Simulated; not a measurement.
**C_i (4-fold void) in SiC (F-43m), charge 0**

How does the lattice of SiC (F-43m) respond to C_i (4-fold void) at charge 0, and which states lie at the filling edge? The model is a cell of 54 host atoms with 1 C put in.

Method: plane-wave PAW DFT, r2SCAN; relaxation and single points of a defect supercell.

## Step 1: Set-up

The cell holds 55 atoms: 27 Si and 28 C. Its edges and angles: a = 9.242 Å, b = 9.242 Å, c = 9.242 Å, α = 60.0°, β = 60.0°, γ = 60.0°. It derives from SiC (space group F-43m). Nearest the centre at fractional (0.250, 0.917, 0.250): C55 at 0.00 Å, Si21 at 1.89 Å, Si3 at 1.89 Å, Si19 at 1.89 Å, Si33 at 1.89 Å, C4 at 2.18 Å, C20 at 2.18 Å, C2 at 2.18 Å.

Known beforehand: the electronic dielectric constant, 7.06, and the static one, 10.43, computed on the host (DFPT, PBEsol, on the r2SCAN cell), and a cell off the functional's own equilibrium shifts the ionic part.

The cell's shortest repeat is 9.2 Å.

The total moment is held at 2 μB.

## Step 2: Relaxing the atoms, r2SCAN

Each atom starts 0.05 Å or so off its site in a random direction: a symmetric start keeps its symmetry, and would miss off-centre moves and Jahn–Teller distortions. Forces are taken on a 2×2×2 shifted mesh. The moment is locked at 2 μB to get this spin state; other moments, where tried, are runs of their own.

q0_M2.relax/input.yaml reads:

```yaml
crystal:
  lattice:
    - [0.0, 6.53488873, 6.53488873]
    - [6.53488873, 0.0, 6.53488873]
    - [6.53488873, 6.53488873, 0.0]
  atoms:
    - { symbol: Si, position: [0.0, 0.0, 0.0] }
    - { symbol: C, position: [0.08333333, 0.08333333, 0.08333333] }
    - { symbol: Si, position: [0.0, 0.0, 0.33333333] }
    - { symbol: C, position: [0.08333333, 0.08333333, 0.41666667] }
    - { symbol: Si, position: [0.0, 0.0, 0.66666667] }
    - { symbol: C, position: [0.08333333, 0.08333333, 0.75] }
    - { symbol: Si, position: [0.0, 0.33333333, 0.0] }
    - { symbol: C, position: [0.08333333, 0.41666667, 0.08333333] }
    - { symbol: Si, position: [0.0, 0.33333333, 0.33333333] }
    - { symbol: C, position: [0.08333333, 0.41666667, 0.41666667] }
    - { symbol: Si, position: [0.0, 0.33333333, 0.66666667] }
    - { symbol: C, position: [0.08333333, 0.41666667, 0.75] }
    - { symbol: Si, position: [0.0, 0.66666667, 0.0] }
    - { symbol: C, position: [0.08333333, 0.75, 0.08333333] }
    - { symbol: Si, position: [0.0, 0.66666667, 0.33333333] }
    - { symbol: C, position: [0.08333333, 0.75, 0.41666667] }
    - { symbol: Si, position: [0.0, 0.66666667, 0.66666667] }
    - { symbol: C, position: [0.08333333, 0.75, 0.75] }
    - { symbol: Si, position: [0.33333333, 0.0, 0.0] }
    - { symbol: C, position: [0.41666667, 0.08333333, 0.08333333] }
    - { symbol: Si, position: [0.33333333, 0.0, 0.33333333] }
    - { symbol: C, position: [0.41666667, 0.08333333, 0.41666667] }
    - { symbol: Si, position: [0.33333333, 0.0, 0.66666667] }
    - { symbol: C, position: [0.41666667, 0.08333333, 0.75] }
    - { symbol: Si, position: [0.33333333, 0.33333333, 0.0] }
    - { symbol: C, position: [0.41666667, 0.41666667, 0.08333333] }
    - { symbol: Si, position: [0.33333333, 0.33333333, 0.33333333] }
    - { symbol: C, position: [0.41666667, 0.41666667, 0.41666667] }
    - { symbol: Si, position: [0.33333333, 0.33333333, 0.66666667] }
    - { symbol: C, position: [0.41666667, 0.41666667, 0.75] }
    - { symbol: Si, position: [0.33333333, 0.66666667, 0.0] }
    - { symbol: C, position: [0.41666667, 0.75, 0.08333333] }
    - { symbol: Si, position: [0.33333333, 0.66666667, 0.33333333] }
    - { symbol: C, position: [0.41666667, 0.75, 0.41666667] }
    - { symbol: Si, position: [0.33333333, 0.66666667, 0.66666667] }
    - { symbol: C, position: [0.41666667, 0.75, 0.75] }
    - { symbol: Si, position: [0.66666667, 0.0, 0.0] }
    - { symbol: C, position: [0.75, 0.08333333, 0.08333333] }
    - { symbol: Si, position: [0.66666667, 0.0, 0.33333333] }
    - { symbol: C, position: [0.75, 0.08333333, 0.41666667] }
    - { symbol: Si, position: [0.66666667, 0.0, 0.66666667] }
    - { symbol: C, position: [0.75, 0.08333333, 0.75] }
    - { symbol: Si, position: [0.66666667, 0.33333333, 0.0] }
    - { symbol: C, position: [0.75, 0.41666667, 0.08333333] }
    - { symbol: Si, position: [0.66666667, 0.33333333, 0.33333333] }
    - { symbol: C, position: [0.75, 0.41666667, 0.41666667] }
    - { symbol: Si, position: [0.66666667, 0.33333333, 0.66666667] }
    - { symbol: C, position: [0.75, 0.41666667, 0.75] }
    - { symbol: Si, position: [0.66666667, 0.66666667, 0.0] }
    - { symbol: C, position: [0.75, 0.75, 0.08333333] }
    - { symbol: Si, position: [0.66666667, 0.66666667, 0.33333333] }
    - { symbol: C, position: [0.75, 0.75, 0.41666667] }
    - { symbol: Si, position: [0.66666667, 0.66666667, 0.66666667] }
    - { symbol: C, position: [0.75, 0.75, 0.75] }
    - { symbol: C, position: [0.25, 0.916667, 0.25] }
  host:
    repeats: [3, 3, 3]
    atoms:
      - { symbol: Si, position: [0.0, 0.0, 0.0] }
      - { symbol: C, position: [0.25, 0.25, 0.25] }
basis:
  ecutwfc: 500
  xc_grid: 2
hamiltonian:
  xc: r2scan
  pseudopotentials: { kind: paw, paw: { folder: soft_1 } }
kpoints:
  mp_grid: { grid: [2, 2, 2], shift: [0.5, 0.5, 0.5] }
magnetization:
  spin_polarized: true
  initial_magnetization: 2
  spin_locking: { lock_magnetization: hard }
scf:
  occupations: { method: fixed }
  max_iter: 100
output:
  forces: true
  charged_corrections:
    epsilon: 7.06
    static_epsilon: 10.43
    defect_position: [0.25, 0.916667, 0.25]
relax:
  f_tol: 0.02
  max_steps: 80
  random_displacement: { amplitude: 0.05, seed: 3600 }
checkpoint:
  write: "../q0_M2.relax.run"
  compress: false
  write_wavefunctions: true
  write_every: 100000
```

Launch:

```bash
> dft run input.yaml --threads 4 --pin off --max-ram 7536MiB --backend cpu --events-out ev --progress --plain --runs-dir out
```

Numbers of over 12 decimals in the logs are rounded to 6 here.

Log:

```text
[... repeated set-up lines and file paths are left out, and long positions are rounded to six places ...]
Warning: This run holds its total moment fixed (magnetization.spin_locking.lock_magnetization: hard) and mixes its density by anderson or broyden (scf.mixing.algorithm, typed or taken by auto). [...]
Engine: dft, aarch64-unknown-linux-gnu
Pseudopotentials: kind: paw
Pseudopotential: Si, paw, valence charge 4, recommended cutoff 500 eV (meta_gga), soft_1/Si.paw
Pseudopotential: C, paw, valence charge 4, recommended cutoff 500 eV (meta_gga), soft_1/C.paw
Functional definition: r2SCAN
  parameter k0 = 0.174
  parameter k1 = 0.065
  parameter a1 = 4.9479
  exchange = r2scan_x(k0 = k0, k1 = k1, a1 = a1)
  correlation = r2scan_c
Crystal: 55 atoms, lattice volume = 558.142 Å³
Basis set: ecut = 500 eV, 14163 PW (Γ), exchange–correlation on 144×144×144 points (8 copies of the dense FFT grid, shifted against one another)
Bands: 166, of which v1, the nominal top of the filled ones, is band 110 counted from 1 (109 counted from 0)
Symmetry: 1 space group operations
k-points: 4 of 8 (time reversal used)
Non-local potential: Si, projectors of the file, l = 0: 2, l = 1: 2, l = 2: 1
Non-local potential: C, projectors of the file, l = 0: 2, l = 1: 2, l = 2: 1
PAW form: soft (Blöchl's): semilocal exchange-correlation on the pseudo side does not see the compensation charge
PAW frozen core: Si, regenerated for the run's functional (the file was generated under x = pbe(κ = 0.804, μ = 0.219515), c = pbe(β = 0.066725))
PAW frozen core: C, regenerated for the run's functional (the file was generated under x = pbe(κ = 0.804, μ = 0.219515), c = pbe(β = 0.066725))
PAW one-centre angular grid: Si, 302 points (default); XC on 160 Gauss nodes
PAW one-centre angular grid: C, 302 points (default); XC on 219 of its mesh's 2255 points in the sphere
Initial density: superposition of atomic densities (chi_scale 0.1, normalization cell)
Starting moments: Σ|m| = 2 μB on 55 of 55 sites
Initial wavefunctions: pseudopotential atomic-orbital guess
Functional: x = r2scan, c = r2scan; τ floored in thin density (d = 2e-4 eV/Å³)
SCF iter   1: F=—  HF=-24340.725128 eV  |F-HF|=—  |Δ(HF+E_count)|=         —  Δρ=7.33e-2 (↑7.33e-2 ↓7.15e-2)  dr2=1.43e2  dr2_τ=3.82e0  dr2_m=4.54e-1  M=2.000 μB ∫|m|=2.005 μB  β_m=1.20  ethr=3.10e-3  ⟨swp⟩=5.0  Hψ=4632  notcnv=0  defer=420
preconditioner: auto → Resta (q_TF=auto, 2.336 Å⁻¹)  ε∞=3.9  [insulator: Δε(μ)=0.169 eV  Ē_g=13.683 eV  n_scr=112 (ndim 8)  ℏωp=23.3 eV  f_vac=0.000  ε∞_Penn≈3.9]
spin=Collinear: Resta preconditioning applied to the charge; magnetization (m = ρ↑ − ρ↓) channel mixes plain (no charge-response kernel on spin).
SCF iter   2: F=—  HF=-24313.304536 eV  |F-HF|=—  |Δ(HF+E_count)|=    2.74e1  Δρ=4.22e-2 (↑4.22e-2 ↓4.21e-2)  dr2=4.76e1  dr2_τ=1.90e-1  dr2_m=6.27e-3  M=2.000 μB ∫|m|=2.141 μB  β_m=1.20  ethr=3.10e-3  ⟨swp⟩=3.0  Hψ=2333  notcnv=0  defer=426  κ⁻¹=1.0e0(r=1)
SCF iter   3: F=—  HF=-24304.416864 eV  |F-HF|=—  |Δ(HF+E_count)|=    8.89e0  Δρ=1.60e-2 (↑1.58e-2 ↓1.60e-2)  dr2=3.89e0  dr2_τ=1.99e-2  dr2_m=1.37e-2  M=2.000 μB ∫|m|=2.205 μB  β_m=1.20  ethr=3.10e-3  ⟨swp⟩=3.1  Hψ=1990  notcnv=0  defer=428  κ⁻¹=6.3e-2(r=2)
SCF iter   4: F=—  HF=-24304.873555 eV  |F-HF|=—  |Δ(HF+E_count)|=   4.57e-1  Δρ=1.05e-2 (↑1.05e-2 ↓1.05e-2)  dr2=1.38e0  dr2_τ=7.46e-3  dr2_m=9.94e-4  M=2.000 μB ∫|m|=2.158 μB  β_m=1.20  ethr=1.77e-3  ⟨swp⟩=3.0  Hψ=2175  notcnv=0  defer=428  κ⁻¹=3.7e-3(r=3)
SCF iter   5: F=—  HF=-24305.086696 eV  |F-HF|=—  |Δ(HF+E_count)|=   2.13e-1  Δρ=1.71e-3 (↑1.71e-3 ↓1.63e-3)  dr2=3.11e-2  dr2_τ=8.38e-4  dr2_m=5.20e-3  M=2.000 μB ∫|m|=2.129 μB  β_m=1.20  ethr=6.27e-4  ⟨swp⟩=3.0  Hψ=1830  notcnv=0  defer=430  κ⁻¹=2.8e-4(r=4)
SCF iter   6: F=—  HF=-24305.107153 eV  |F-HF|=—  |Δ(HF+E_count)|=   2.05e-2  Δρ=7.64e-4 (↑7.64e-4 ↓7.28e-4)  dr2=9.46e-3  dr2_τ=5.93e-5  dr2_m=1.01e-4  M=2.000 μB ∫|m|=2.140 μB  β_m=1.20  ethr=1.41e-5  ⟨swp⟩=3.2  Hψ=1955  notcnv=0  defer=432  κ⁻¹=9.3e-5(r=5)
SCF iter   7: F=—  HF=-24305.107865 eV  |F-HF|=—  |Δ(HF+E_count)|=   7.12e-4  Δρ=4.81e-4 (↑4.78e-4 ↓4.81e-4)  dr2=2.71e-3  dr2_τ=3.19e-5  dr2_m=5.41e-5  M=2.000 μB ∫|m|=2.142 μB  β_m=1.20  ethr=4.30e-6  ⟨swp⟩=2.5  Hψ=2128  notcnv=0  defer=432  κ⁻¹=2.6e-5(r=6)
SCF iter   8: F=—  HF=-24305.108703 eV  |F-HF|=—  |Δ(HF+E_count)|=   8.37e-4  Δρ=2.33e-4 (↑2.33e-4 ↓2.32e-4)  dr2=6.43e-4  dr2_τ=5.95e-6  dr2_m=5.52e-6  M=2.000 μB ∫|m|=2.139 μB  β_m=1.20  ethr=1.23e-6  ⟨swp⟩=2.0  Hψ=1819  notcnv=0  defer=432  κ⁻¹=2.7e-6(r=7)
SCF iter   9: F=—  HF=-24305.109009 eV  |F-HF|=—  |Δ(HF+E_count)|=   3.06e-4  Δρ=6.56e-5 (↑6.56e-5 ↓6.08e-5)  dr2=6.67e-5  dr2_τ=5.97e-7  dr2_m=1.56e-6  M=2.000 μB ∫|m|=2.139 μB  β_m=1.20  ethr=2.92e-7  ⟨swp⟩=2.0  Hψ=1811  notcnv=0  defer=432  κ⁻¹=4.6e-7(r=8)
SCF iter  10: F=—  HF=-24305.109035 eV  |F-HF|=—  |Δ(HF+E_count)|=   2.66e-5  Δρ=3.03e-5 (↑2.41e-5 ↓3.03e-5)  dr2=1.19e-5  dr2_τ=9.89e-8  dr2_m=3.37e-7  M=2.000 μB ∫|m|=2.139 μB  β_m=1.20  ethr=3.03e-8  ⟨swp⟩=2.0  Hψ=1801  notcnv=0  defer=432  κ⁻¹=3.1e-7(r=8)
SCF iter  11: F=-24305.109037 eV  HF=-24305.109037 eV  |F-HF|=4.84e-7  |Δ(HF+E_count)|=   1.73e-6  Δρ=1.35e-5 (↑1.16e-5 ↓1.35e-5)  dr2=2.29e-6  dr2_τ=1.24e-8  dr2_m=6.14e-8  M=2.000 μB ∫|m|=2.139 μB  ethr=4.55e-9  ⟨swp⟩=4.0  Hψ=3782  notcnv=0
SCF 1 converged in 11 iterations: F = -24305.109037 eV  dr2 = 2.29e-6
  greatest PAW one-centre occupation: 0.795 electrons in one spin orbital (limit 2), on the C atom at site 54 (counted from 0), in its partial waves of l = 0
relax step   1: F+E_penalty+E_count = -24305.10903664 eV  Δ(F+E_penalty+E_count) = +0.000e0 eV  max|allowed force component| = 4.409e0 eV/Å  Δτ_max = 0.0000 Å  (11 SCF iters, dr2 threshold 1.00e-5 eV, accepted)
[... the SCF cycles and remarks between the steps are left out from here to the last step ...]
relax step   2: F+E_penalty+E_count = -24307.12263918 eV  Δ(F+E_penalty+E_count) = -2.014e0 eV  max|allowed force component| = 2.455e0 eV/Å  Δτ_max = 0.1040 Å  (7 SCF iters, dr2 threshold 1.00e-4 eV, accepted)
relax step   3: F+E_penalty+E_count = -24307.51718821 eV  Δ(F+E_penalty+E_count) = -3.945e-1 eV  max|allowed force component| = 2.256e0 eV/Å  Δτ_max = 0.1358 Å  (8 SCF iters, dr2 threshold 1.00e-4 eV, accepted)
relax step   4: F+E_penalty+E_count = -24307.88969995 eV  Δ(F+E_penalty+E_count) = -3.725e-1 eV  max|allowed force component| = 1.184e0 eV/Å  Δτ_max = 0.1235 Å  (7 SCF iters, dr2 threshold 1.00e-4 eV, accepted)
[...]
relax step  10: F+E_penalty+E_count = -24310.01042081 eV  Δ(F+E_penalty+E_count) = -4.176e-1 eV  max|allowed force component| = 8.068e-1 eV/Å  Δτ_max = 0.1953 Å  (7 SCF iters, dr2 threshold 1.00e-4 eV, accepted)
relax step  11: F+E_penalty+E_count = -24310.40058445 eV  Δ(F+E_penalty+E_count) = -3.902e-1 eV  max|allowed force component| = 2.819e-1 eV/Å  Δτ_max = 0.2000 Å  (7 SCF iters, dr2 threshold 1.00e-4 eV, accepted)
relax step  12: F+E_penalty+E_count = -24310.47277271 eV  Δ(F+E_penalty+E_count) = -7.219e-2 eV  max|allowed force component| = 1.233e-1 eV/Å  Δτ_max = 0.1626 Å  (8 SCF iters, dr2 threshold 9.71e-6 eV, accepted)
relax step  13: F+E_penalty+E_count = -24310.47089829 eV  Δ(F+E_penalty+E_count) = +1.874e-3 eV  max|allowed force component| = 9.818e-2 eV/Å  Δτ_max = 0.0923 Å  (9 SCF iters, dr2 threshold 1.85e-6 eV, rejected (line search))
relax step  14: F+E_penalty+E_count = -24310.47522808 eV  Δ(F+E_penalty+E_count) = -2.455e-3 eV  max|allowed force component| = 1.830e-1 eV/Å  Δτ_max = 0.0343 Å  (11 SCF iters, accepted)
relax step  15: F+E_penalty+E_count = -24310.47557710 eV  Δ(F+E_penalty+E_count) = -3.490e-4 eV  max|allowed force component| = 5.740e-2 eV/Å  Δτ_max = 0.0371 Å  (7 SCF iters, dr2 threshold 6.40e-6 eV, accepted)
relax step  16: F+E_penalty+E_count = -24310.47634789 eV  Δ(F+E_penalty+E_count) = -7.708e-4 eV  max|allowed force component| = 9.070e-2 eV/Å  Δτ_max = 0.0264 Å  (9 SCF iters, accepted)
relax step  17: F+E_penalty+E_count = -24310.47639578 eV  Δ(F+E_penalty+E_count) = -4.789e-5 eV  max|allowed force component| = 5.321e-2 eV/Å  Δτ_max = 0.0107 Å  (7 SCF iters, dr2 threshold 8.09e-7 eV, accepted)
relax step  18: F+E_penalty+E_count = -24310.47654142 eV  Δ(F+E_penalty+E_count) = -1.456e-4 eV  max|allowed force component| = 1.294e-2 eV/Å  Δτ_max = 0.0046 Å  (6 SCF iters, dr2 threshold 9.74e-7 eV, accepted)
iter 1 solved again at ethr=1.23e-10 eV; its pass at ethr=3.10e-3 eV (dr2=2.70e-7 eV) is discarded
SCF iter   1: F=—  HF=-24310.476541 eV  |F-HF|=—  |Δ(HF+E_count)|=         —  Δρ=4.20e-6 (↑4.16e-6 ↓4.20e-6)  dr2=2.69e-7  dr2_τ=1.61e-9  dr2_m=3.46e-9  M=2.000 μB ∫|m|=2.095 μB  β_m=1.20  ethr=1.23e-10  ⟨swp⟩=1.0  Hψ=3128  notcnv=0  defer=410
SCF iter   2: F=—  HF=-24310.476541 eV  |F-HF|=—  |Δ(HF+E_count)|=   3.83e-8  Δρ=3.12e-6 (↑3.05e-6 ↓3.12e-6)  dr2=1.42e-7  dr2_τ=7.68e-10  dr2_m=1.92e-10  M=2.000 μB ∫|m|=2.095 μB  β_m=1.20  ethr=1.22e-10  ⟨swp⟩=2.0  Hψ=948  notcnv=0  defer=410  κ⁻¹=1.0e0(r=1)
SCF iter   3: F=-24310.476541 eV  HF=-24310.476541 eV  |F-HF|=6.84e-9  |Δ(HF+E_count)|=   5.00e-8  Δρ=1.13e-6 (↑1.13e-6 ↓1.05e-6)  dr2=1.82e-8  dr2_τ=1.81e-10  dr2_m=5.46e-10  M=2.000 μB ∫|m|=2.095 μB  ethr=4.55e-11  ⟨swp⟩=4.0  Hψ=3686  notcnv=0
SCF 19 converged in 3 iterations: F = -24310.476541 eV  dr2 = 1.82e-8
relax step  19: F+E_penalty+E_count = -24310.47654148 eV  Δ(F+E_penalty+E_count) = -6.143e-8 eV  max|allowed force component| = 1.275e-2 eV/Å  Δτ_max = 0.0000 Å  (3 SCF iters, accepted)
NSCF: frozen V_eff on 4 k-points
the band table was solved once a step of the walk had ended and its energy, with any forces and stress, was formed, with the checks that follow a solve (7652 applications of the Hamiltonian). They found nothing against the state; [...]
iter 1 solved again at ethr=8.27e-12 eV; its pass at ethr=3.10e-3 eV (dr2=1.82e-8 eV) is discarded
SCF iter   1: F=—  HF=-24310.476541 eV  |F-HF|=—  |Δ(HF+E_count)|=         —  Δρ=1.13e-6 (↑1.13e-6 ↓1.05e-6)  dr2=1.82e-8  dr2_τ=1.81e-10  dr2_m=5.46e-10  M=2.000 μB ∫|m|=2.095 μB  β_m=1.20  ethr=8.27e-12  ⟨swp⟩=1.0  Hψ=3688  notcnv=0
SCF iter   2: F=-24310.476541 eV  HF=-24310.476541 eV  |F-HF|=4.45e-9  |Δ(HF+E_count)|=   4.36e-9  Δρ=8.08e-7 (↑8.08e-7 ↓7.95e-7)  dr2=1.05e-8  dr2_τ=5.50e-11  dr2_m=2.39e-11  M=2.000 μB ∫|m|=2.095 μB  ethr=8.27e-12  ⟨swp⟩=3.0  Hψ=2902  notcnv=0
SCF 20 converged in 2 iterations: F = -24310.476541 eV  dr2 = 1.05e-8
NSCF: frozen V_eff on 4 k-points
the band table was solved once a step of the walk had ended and its energy, with any forces and stress, was formed, with the checks that follow a solve (4926 applications of the Hamiltonian). They found nothing against the state; [...]
SCF converged after 2 iterations
Stability not checked: this state was not tested for a lower state beside it, because the mixer in use, unlike msr1, does not test its closes by its own steps (another_mixer; see scf.mixing.algorithm and scf.lower_state_search)
Magnetization: 2.0000 μB (111.0000 up, 109.0000 down)
Absolute magnetization: 2.0953 μB (∫|ρ↑−ρ↓|, with the PAW one-centre terms)
Spin contamination: 0.0137 ħ² per cell (⟨S²⟩ above its minimum at these occupations)
Per-site moments (μB) at R_I (Å): [(0.000715292, 0.775230), (0.018860, 0.760477), (0.016794, 0.728906), [... 52 left out ...]
Free energy (F): -24310.476541 eV
Harris-Foulkes:  -24310.476541 eV  (|F-HF|=4.45e-9)
Internal energy: -24310.476541 eV  (E = F + TS)
E sigma→0 (E₀):  -24310.476541 eV
Fermi energy:    11.302173 (↑ 11.302173, ↓ 9.345696) eV
--- Per-component energies (eV) ---
  E_band       = 721.503415
  E_kinetic    = 3728.649379
  E_local      = -2692.018906  (includes V_loc(G=0)·N_el)
  E_nonlocal   = 1218.796132
  E_hartree    = 917.111227
  E_xc         = -2793.850065
  E_vxc        = -3256.179114  (∫ρ·V_xc dr)
  E_paw        = -16841.891459  (= ΣΔE_a)
  E_vpaw       = -263.717620  (= ΣTr[D̂ρ^β])
  E_aug_tail   = 0.000397  (compensation charges beyond the density's cutoff)
  E_vtau       = 151.750431  (kinetic-family band-sum trace: ∫τ·v_τ [+ j·A + Jᵃ·Aᵃ] dr)
  E_ewald      = -7844.515884
  E_core_change = -2.757362  (= ΣΔE_core)
  E_smearing   = -0.000000  (= −TS)
  E_closure    = 0.000000  (closes the sum)
  Σ components = -24310.476541   (vs F -24310.476541, Δ=0.00e0)
--- Forces (eV/Å), atoms counted from 1 ---
  atom   1  Si     0.00013678    -0.00260567     0.00383272
  atom   2  C      0.00524123     0.00399984     0.00283828
  atom   3  Si     0.00157547    -0.00553960     0.00803015
  atom   4  C      0.00077308    -0.00638589     0.00375244
  [... 11 atoms left out ...]
  atom  16  C     -0.01123678    -0.01281224    -0.00834623
  [... 2 atoms left out ...]
  atom  19  Si    -0.00039776    -0.00269936    -0.00036726
  atom  20  C      0.00096190    -0.00039979    -0.00159622
  atom  21  Si    -0.00048315    -0.00097012     0.00117290
  [... 11 atoms left out ...]
  atom  33  Si    -0.00467744    -0.00217837     0.00653648
  atom  34  C     -0.00092348    -0.00070519    -0.00126585
  [... 20 atoms left out ...]
  atom  55  C     -0.00178239     0.00466977     0.00444547
  max |Σ_I F_I| component: 3.56e-3 eV/Å
--- Band table (eV; the first three rows and the last of 8) ---
  k-point 0 ↑: bands = ["-7.0219", "-6.1240", "-5.4307", "-4.9074", [... 158 left out ...] "18.4117", "18.5062", "18.6361", "18.6850"]
  k-point 1 ↑: bands = ["-6.8630", "-6.1435", "-5.7550", "-5.3907", [... 158 left out ...] "18.2090", "18.3233", "18.3721", "18.4116"]
  [... further k-points left out ...]
--- Relaxed structure (19 steps of the walk, 18 accepted, 0 SCFs on fresh bases) ---
  F+E_penalty+E_count = -24310.47654148 eV   max|allowed force component| = 1.275e-2 eV/Å
  atoms:
    - { symbol: Si, position: [0.002142, 0.003296, -0.001472] }
    - { symbol: C, position: [0.086736, 0.092757, 0.073364] }
    - { symbol: Si, position: [0.005957, 0.029610, 0.317585] }
    - { symbol: C, position: [0.087867, 0.095539, 0.413615] }
    [... 11 atoms left out ...]
    - { symbol: C, position: [0.030036, 0.705978, 0.461608] }
    [... 2 atoms left out ...]
    - { symbol: Si, position: [0.337567, 0.004816, -0.005678] }
    - { symbol: C, position: [0.419729, 0.087211, 0.080045] }
    - { symbol: Si, position: [0.338401, 0.005692, 0.330161] }
    [... 11 atoms left out ...]
    - { symbol: Si, position: [0.364382, 0.671740, 0.316848] }
    - { symbol: C, position: [0.428142, 0.755333, 0.413272] }
    [... 20 atoms left out ...]
    - { symbol: C, position: [0.139592, 0.803957, 0.370867] }
```

Wall time 17 min (4 threads of Arm Neoverse V1, shared host); peak memory 3.3 GiB.

Step by step:

```tsv
step	energy less that of the first step (eV)	largest force component (eV/Å)
1	0.0000	4.4091
2	-2.0136	2.4548
3	-2.4082	2.2561
4	-2.7807	1.1840
5	-2.9160	1.8097
6	-3.3338	2.1509
7	-3.5802	1.5029
8	-4.1417	1.3337
9	-4.4838	1.2865
10	-4.9014	0.8068
11	-5.2915	0.2819
12	-5.3637	0.1233
13	-5.3619	0.0982
14	-5.3662	0.1830
15	-5.3665	0.0574
16	-5.3673	0.0907
17	-5.3674	0.0532
18	-5.3675	0.0129
19	-5.3675	0.0127
```

Relaxation step 13 was tried and not accepted.

The atoms that moved most (Å, from the sites as typed, ahead of the random displacement, the mean shift of all atoms taken out):

```tsv
atom	dx	dy	dz	length
C55	0.049	0.070	-1.461	1.464
C16	0.002	-0.053	-0.639	0.642
Si33	-0.079	0.097	0.233	0.264
Si3	0.086	-0.063	0.229	0.253
Si15	-0.095	-0.100	-0.156	0.209
Si17	0.072	0.060	-0.146	0.174
C4	0.055	0.011	0.106	0.120
C34	0.008	0.054	0.106	0.120
```

The largest force component ends at 0.0127 eV/Å, within the tolerance of 0.02 eV/Å. The energy fell by 5.37 eV, counted from the randomly displaced start.

Neighbours of C55 at the end:

```tsv
atom	distance (Å)
C16	1.363
Si33	1.759
Si3	1.767
Si17	2.493
Si15	2.638
C34	2.672
C4	2.690
C32	2.748
C2	2.761
```

Among the bonds that opened: C16–Si33 1.89 to 2.60 Å.

Among the atoms that came to bonding distance: C16–C55 1.36 Å (from 2.18).

[end of part 1 of 2]

[Logs are printed without paths, hosts, clocks, repeated set-up lines and the standing remarks that a program may print on its own settings, such as how far it seeks lower states.]

[Hosts, paths, dates, database ids (printed as entryN), source tags and the programs' standing remarks are cut or masked in the printed files.]

[A defect's name tells the site on which it was built; relaxed atoms can leave that site.]

[For some hosts the program warned that the k-mesh of the response run may be too coarse for force constants and the static dielectric constant; such warnings are not shown here.]
